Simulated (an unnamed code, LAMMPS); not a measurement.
**A faulty run on liquid mixture of diethyl ether and H2O at 300 K (219 atoms)**

Program: the unnamed code. The cell: 36 C, 37 O and 146 H.

input.yaml reads:

```yaml
crystal:
  lattice:
    - [13.38629, 0.0, 0.0]
    - [0.0, 13.38629, 0.0]
    - [0.0, 0.0, 13.38629]
  atomss:
    - { symbol: C, position: [0.96098, 0.27853, 0.56079] }
    - { symbol: C, position: [0.01545, 0.26457, 0.65605] }
    - { symbol: O, position: [0.11228, 0.3102, 0.64357] }
    - { symbol: C, position: [0.10959, 0.40695, 0.69222] }
    - { symbol: C, position: [0.20616, 0.4612, 0.67731] }
    - { symbol: H, position: [0.01103, 0.24703, 0.50103] }
    - { symbol: H, position: [0.95388, 0.35727, 0.5491] }
    - { symbol: H, position: [0.88916, 0.23917, 0.5688] }
    - { symbol: H, position: [0.98205, 0.28941, 0.72311] }
    - { symbol: H, position: [0.02841, 0.18322, 0.66858] }
    - { symbol: H, position: [0.04471, 0.45487, 0.66221] }
    - { symbol: H, position: [0.09525, 0.39421, 0.77427] }
    - { symbol: H, position: [0.20121, 0.53227, 0.71462] }
    - { symbol: H, position: [0.27376, 0.42378, 0.70562] }
    - { symbol: H, position: [0.22621, 0.4669, 0.59874] }
    - { symbol: C, position: [0.80499, 0.42047, 0.84511] }
    - { symbol: C, position: [0.75022, 0.4742, 0.7618] }
    - { symbol: O, position: [0.80515, 0.55112, 0.7165] }
    [... 195 atom lines left out ...]
    - { symbol: O, position: [0.17207, 0.75423, 0.66697] }
    - { symbol: H, position: [0.16547, 0.82863, 0.66828] }
    - { symbol: H, position: [0.13503, 0.72493, 0.72485] }
    - { symbol: O, position: [0.23465, 0.27882, 0.04883] }
    - { symbol: H, position: [0.18051, 0.23967, 0.08224] }
    - { symbol: H, position: [0.26928, 0.32157, 0.09936] }
kpoints:
  mp_grid: { grid: [1, 1, 1] }
hamiltonian:
  xc: pbe
  dispersion: d4
scf:
  occupations: { method: fixed }
  max_iter: 100
output:
  forces: true
```

Launch:

```console
> dft run input.yaml --threads 4 --pin off --max-ram 8192MiB --backend cpu --events-out ev --progress --plain --runs-dir out
```

The program printed:

```text
Error: YAML parse error: error: line 6 column 3: unknown field `atomss`, expected one of checkpoint, saddle_side, structure_sha256, lattice, periodic, space_group, setting, atoms, reduce_to_primitive, conventional_axes, supercell, defects, symmetry, host
 --> <input>:6:3
  |
4 |     - [0.0, 13.38629, 0.0]
5 |     - [0.0, 0.0, 13.38629]
6 |   atomss:
  |   ^ unknown field `atomss`, expected one of checkpoint, saddle_side, structure_sha256, lattice, periodic, space_group, setting, atoms, reduce_to_primitive, conventional_axes, supercell, defects, symmetry, host
7 |     - { symbol: C, position: [0.96098, 0.27853, 0.56079] }
8 |     - { symbol: C, position: [0.01545, 0.26457, 0.65605] }
  |
```

Elapsed: 0.02 s, on 4 threads of Arm Neoverse V1, shared host; peak memory 0.019 GiB.

Q: Name the fault and the fix.

A misspelt key: crystal.atoms = "atomss".

The fix is to spell the key as the program knows it.

The program refused it before any cycle.

[Logs are printed without paths, hosts, clocks, repeated set-up lines and the standing remarks that a program may print on its own settings, such as how far it seeks lower states.]

[Hosts, paths, dates, database ids (printed as entryN), source tags and the programs' standing remarks are cut or masked in the printed files.]
